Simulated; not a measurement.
## Ta(100) / 5.0 Å vacuum / Ta(100): how fine must the k-mesh be?: cost of one run

unnamed code; plane-wave DFT, PBE, PAW files; density and current solved under bias between two reservoirs (Landauer), atoms on ideal sites. The cell holds 30 atoms.

Input file input.yaml:

```yaml
crystal:
  lattice:
    - [3.30256, 0.0, 0.0]
    - [0.0, 3.30256, 0.0]
    - [0.0, 0.0, 65.23584]
  atoms:
    - { symbol: Ta, position: [0.0, 0.0, 0.1073029795] }
    - { symbol: Ta, position: [0.5, 0.5, 0.1326154457] }
    - { symbol: Ta, position: [0.0, 0.0, 0.157927912] }
[... 21 atom lines left out ...]
    - { symbol: Ta, position: [0.5, 0.5, 0.7661346892] }
    - { symbol: Ta, position: [0.0, 0.0, 0.7914471554] }
    - { symbol: Ta, position: [0.5, 0.5, 0.8167596217] }
    - { symbol: Ta, position: [0.0, 0.0, 0.842072088] }
    - { symbol: Ta, position: [0.5, 0.5, 0.8673845543] }
    - { symbol: Ta, position: [0.0, 0.0, 0.8926970205] }
kpoints:
  mp_grid: { grid: [9, 9, 1] }
hamiltonian:
  xc: pbe
scf:
  occupations: { method: fermi_dirac, width: 0.1 }
  max_iter: 80
output:
  current_voltage:
    leads: [[6, 8], [21, 23]]
    bias: [0.5]
    kmesh: [28, 28]
    de: 0.036
    electrode_ends: [14, 15]
  write_potential: true
  write_density: true
  volumetric_format: npy
```

The run is started by

```console
> dft run input.yaml --threads 4 --pin off --max-ram 15360MiB --backend cpu --events-out ev --progress --plain --runs-dir out
```

The cutoff in use is 420 eV. For reference, a run of the same kind (30 atoms, 10 k-points, 234 bands and 14,051 plane waves; 9 SCF cycles) took 11 min and 6.7 GiB on the same hardware.

**Question.** How long does this run take on 4 threads of Arm Neoverse V2, shared host, and how much memory does it need?

A cutoff of 420 eV is a sphere of radius 10.5 Å⁻¹, so a cell of 712 Å³ holds about V·G³/6π² = 13,905 plane waves. At two electrons a band, the 390 electrons need 195 bands, and 39 more are carried. Symmetry cuts the 9×9×1 mesh from 81 to 15 points. The run has 15 k-points, 234 bands and 14,051 plane waves. Taking the work of a cycle as k-points × spins × bands × plane waves, that is 1.5 times the reference, or 16 min at the reference's 9 cycles. The run needed as many. One copy of the wavefunctions takes 0.73 GiB at 16 bytes a coefficient, against 0.49 GiB in the reference; grids, projectors and work arrays come on top. Measured: about 20 min, with a peak of 7.5 GiB. The run took longer than this simple count says.

[Logs are printed without paths, hosts, clocks, repeated set-up lines and the standing remarks that a program may print on its own settings, such as how far it seeks lower states.]

[Hosts, paths, dates, database ids (printed as entryN), source tags and the programs' standing remarks are cut or masked in the printed files.]
